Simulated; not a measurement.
# Al 2p core-level shift and photoemission attenuation between two Al sites in an Al₉Ru slab

An Al 2p spectrum from an aluminium-rich surface can hold several overlapping lines from inequivalent sites. To assign them, we need the separation of the lines and their relative strength. The ground-state potential gives a quick estimate of the separation, and the question is whether that estimate can replace a calculation with a core hole. We take two Al sites in a model slab of composition Al₉Ru, which is a hypothetical arrangement and not an established bulk compound. Ru sits in both surface layers, and the deeper Al site lies midway between two Ru atoms, in the central layer. The slab is mirror-symmetric about that layer.

## From the potential to the binding energy

Let Δ denote the outer site less the deeper site. To first order, a difference Δφ(r) in electrostatic potential around the two nuclei shifts the core level by

Δε = −e ∫ |ψ(r)|² Δφ(r) d³r

We expand Δφ about the nucleus and average over the filled 2p shell. The linear term vanishes, and the quadratic one leaves its spherical part:

Δε = −e [ Δφ(0) + (⟨r²⟩/6) ∇²Δφ(0) + … ]

For a compact orbital we keep only the first term. This is the first approximation; exchange and correlation are also left out. The binding energy is counted downwards from the common Fermi level, so its initial-state shift is

Δ_i = +e Δφ(0) = e(φ_o − φ_d)

Photoemission, however, measures a difference of total energies. With the vacuum level just outside the solid as zero,

B + Φ = E(N − 1, hole screened) − E(N)

E_kin = hν − B − Φ

If the other electrons lower the energy by R when they adjust to the hole, the measured shift becomes

Δ_f = Δ_i − ΔR

Within this approximation, Δ_f − Δ_i is therefore the change of relaxation energy with its sign reversed.

## From the electron gas to the mean free path

An electron moving at constant velocity v through a medium of dielectric function ε(q, ω) produces the potential

φ(r, t) = −(e/ε₀) ∫ d³q/(2π)³ exp[iq·(r − vt)] / [q² ε(q, q·v)]

The field −∇φ at the electron's own position brakes it. The part of 1/ε that is even in ω cancels in the integral, and the energy lost per unit length is

S = (e²/ε₀v) ∫ d³q/(2π)³ (ω/q²) Im[−1/ε(q, ω)], with ω = q·v

We write d³q = 2πq² dq dω/(qv) and fold negative frequencies onto positive ones:

S = (2/πv²)(e²/4πε₀) ∫ dq/q ∫₀^(qv) ω Im[−1/ε] dω

For a uniform gas without plasmon dispersion, ε = 1 − ω_p²/ω², with ω_p² = ne²/(ε₀m₀). For positive frequencies this gives

Im[−1/ε] = (πω_p/2) δ(ω − ω_p)

The delta function contributes only if qv > ω_p, so q_min = ω_p/v. At large q the plasmon decays into electron–hole pairs, whose energies reach about ħqv_F; we therefore cut the integral at q_c ≈ ω_p/v_F. All loss comes in quanta ħω_p, so 1/λ = S/ħω_p. With e²/4πε₀ = ħ²/(m₀a_B) and E = m₀v²/2,

1/λ = (ħω_p/2a_BE) ln(q_c/q_min) = (ħω_p/2a_BE) ln(v/v_F)

Here E is counted from the bottom of the band. Filling a Fermi sphere with two electrons per state gives k_F³ = 3π²n, hence

E_F = (ħ²/2m₀)(3π²n)^(2/3)

(ħω_p)² = 8πn (e²/4πε₀)(ħ²/2m₀)

An electron from depth z travels z/cos θ on a straight path. Since dI/ds = −I/λ, its line intensity falls as exp[−z/(λ cos θ)].

## The two sites in numbers

| quantity | symbol | value | unit | origin |
| --- | --- | --- | --- | --- |
| electrostatic potential at the outer Al nucleus, from the cell's mean (own nucleus left out) | φ_o | −1222.586 | V | computed [1] |
| the same at the deeper Al nucleus | φ_d | −1221.970 | V | computed [1] |
| 2p binding energy of the deeper site from the Fermi level, total-energy difference with a screened core hole (centre of gravity) | B_d | 73.150 | eV | computed [1] |
| the same for the outer site | B_o | 72.822 | eV | computed [1] |
| depth of the outer site below the outermost atom | z_o | 2.16 | Å | from the cell |
| depth of the deeper site | z_d | 4.22 | Å | from the cell |
| work function | Φ | 4.38 | eV | computed [1] |
| valence-electron density (outer electrons over the area times the thickness of the slab plus 2 Å) | n | 0.206 | 1/Å³ | from the cell |
| photon energy | hν | 870 | eV | chosen condition |
| emission angle from the normal | θ | 60 | deg | chosen condition |

[1] Computed: unnamed code, DFT, PBE, plane-wave PAW, default files, scalar-relativistic.

Constants: ħ^2/2m_0 = 3.81 eV Å²; e^2/4πε_0 = 14.4 eV Å; a_B = 0.52918 Å.

The initial-state shift follows from the potentials, where 1 V corresponds to 1 eV for one elementary charge:

Δ_i = (−1222.586) − (−1221.970) = −0.616 eV

The outer nucleus sits at the more negative potential, so its 2p electrons are less strongly bound. With the screened hole, the shift is

Δ_f = 72.822 − 73.150 = −0.328 eV

The final-state part is the difference:

Δ_f − Δ_i = (−0.328) − (−0.616) = 0.29 eV

For the attenuation we first need the kinetic energy in vacuum:

E_kin = 870 − 73.150 − 4.38 = 792.5 eV

The electron density supplies the two energies of the gas:

E_F = 3.81 eV Å² × (3π² × 0.206 Å⁻³)^(2/3) = 3.81 × 6.099^(2/3) = 12.7 eV

ħω_p = √(8π × 0.206 Å⁻³ × 14.4 eV Å × 3.81 eV Å²) = 16.9 eV

Inside the solid, counted from the bottom of the band,

E = E_kin + Φ + E_F = 792.5 + 4.38 + 12.7 = 809.6 eV

Since v/v_F = √(E/E_F), the mean free path is

λ = 2 × 0.52918 Å × 809.6 / [16.9 × ln √(809.6/12.7)] = 24 Å

The deeper site's intensity relative to the outer one, per atom, is then

I_d/I_o = exp[−(4.22 − 2.16)/(24 × cos 60°)] = exp(−2.06/12.00) = 0.84

| step | symbol | value | unit |
| --- | --- | --- | --- |
| initial-state shift, outer less deeper | Δ_i | −0.616 | eV |
| shift with the screened hole | Δ_f | −0.328 | eV |
| final-state part | Δ_f - Δ_i | 0.29 | eV |
| kinetic energy in vacuum, deeper site | E_kin | 792.5 | eV |
| free-electron Fermi energy | E_F | 12.7 | eV |
| plasma energy | ħω_p | 16.9 | eV |
| kinetic energy inside | E | 809.6 | eV |
| mean free path for plasmon loss | λ | 24 | Å |
| intensity of the deeper site relative to the outer one, per atom | I_d/I_o | 0.84 | – |

| quantity | estimate | reference | unit | estimate less reference |
| --- | --- | --- | --- | --- |
| initial-state shift, against the total-energy (screened-hole) shift | −0.616 | −0.328 (a) | eV | −0.288 |

(a) Full calculation, as in [1].

## What the potential misses

The reference is a fuller calculation with a screened core hole, at the same PBE level, and not a measurement. The ground-state potential gives the right order of the lines but nearly twice their separation, so it can't replace the calculation with a core hole. The final-state part opposes the initial-state shift and removes almost half of it.

Read as relaxation alone, the 0.29 eV means that the hole on the outer site gains less energy from screening. Missing neighbours on the vacuum side are not the reason: the outer site lies in the second atomic layer, and for an Al atom in the surface layer itself the full calculation gives a final-state part of the opposite sign, again relative to the deeper site. The two sites also differ in their Ru surroundings, and the calculation does not separate this influence from that of depth.

The same difference also holds the neglected quadratic term. By Poisson's equation, extra electron density inside the 2p shell makes ∇²Δφ positive and raises the binding energy; a lack of density lowers it. Exchange and correlation act in the same direction, because their potential deepens with density. The 0.29 eV is therefore not screening alone, and the shift can't be read as a measure of atomic charge.

The reference has a weakness of its own: the hole is repeated in every cell. Metallic screening weakens the interaction between these holes, but what remains cancels only in part between sites at different depths. Together with the functional, this makes the shift less certain than its three decimals suggest.

The mean free path counts plasmon loss alone. Electron–hole pairs and transitions involving the Ru d bands shorten it. The density n has an error in the other direction: it includes the Ru 4d electrons as if they were free, which raises ħω_p and makes the calculated λ too short. Which error is larger remains open here. If λ were a fifth shorter, I_d/I_o would fall by only about 4 %, because the sites differ little in depth; if it were a fifth longer, the ratio would rise by slightly less than that.

## Use in fitting a spectrum

In a fit of the Al 2p region, the outer site's component should start 0.33 eV below the deeper one in binding energy. Each component is a spin–orbit doublet with a splitting of similar size, so the doublet shape has to be fixed in the fit. An error of 0.1 eV in this separation would leave the order of the two lines intact. The 0.29 eV error of the initial-state estimate does not reverse the order, but it could attach a component to the wrong site when several lie close together. This slab has such a case: with a screened hole, an Al atom in the surface layer has its line so close to the outer site's that an error of 0.1 eV could reverse those two. The other Al atoms in the deeper site's layer have different potentials at their nuclei, and no core-hole calculation was made for them. A fit with only two components is therefore incomplete.

The factor 0.84 compares one atom at each of the two depths and can't by itself turn line intensities into numbers of atoms. The outer site's layer has a mirror image equally far below the deeper site, and both layers give the same line. An atom in the lower one contributes 0.84 × 0.84 = 0.71 of an outer atom's intensity. The average of 1 and 0.71 is close to 0.84, so per atom the shared line is almost as weak as the deeper site's. Dividing the measured ratio by 0.84 would thus overcount the deeper atoms, even if the nearby surface line could be removed. A count of atoms needs a model with the lines and depths of all layers. In an ordered slab, moreover, elastic scattering focuses electrons along rows of atoms and can change the ratio by more than the attenuation does, so intensities should be averaged over a range of angles.

Changing the emission angle hardly helps to tell these two lines apart. At normal emission the exponent is halved, and the attenuation between one outer atom and the deeper site drops to about 8 %. The shared line, however, comes from layers equally far above and below the deeper site, so its average intensity per atom changes by nearly the same factor as the deeper line. The ratio of the two lines stays almost constant, and elastic scattering can easily hide the small change that remains.

Measured cost of this study's runs, whether or not they are used above (PBE, Al9Ru, 20 atoms, cutoff 420 eV), all on 4 threads of Arm Neoverse V2, shared host:

| run | k-mesh | wall time |
| --- | --- | --- |
| relaxation of atoms | 6×6×1 | 47 s |
| SCF, states at listed k-points, fields at the nuclei and DOS | 8×8×1 | 42 s |
| SCF and core-level binding energies | 8×8×1 | 4.5 min |
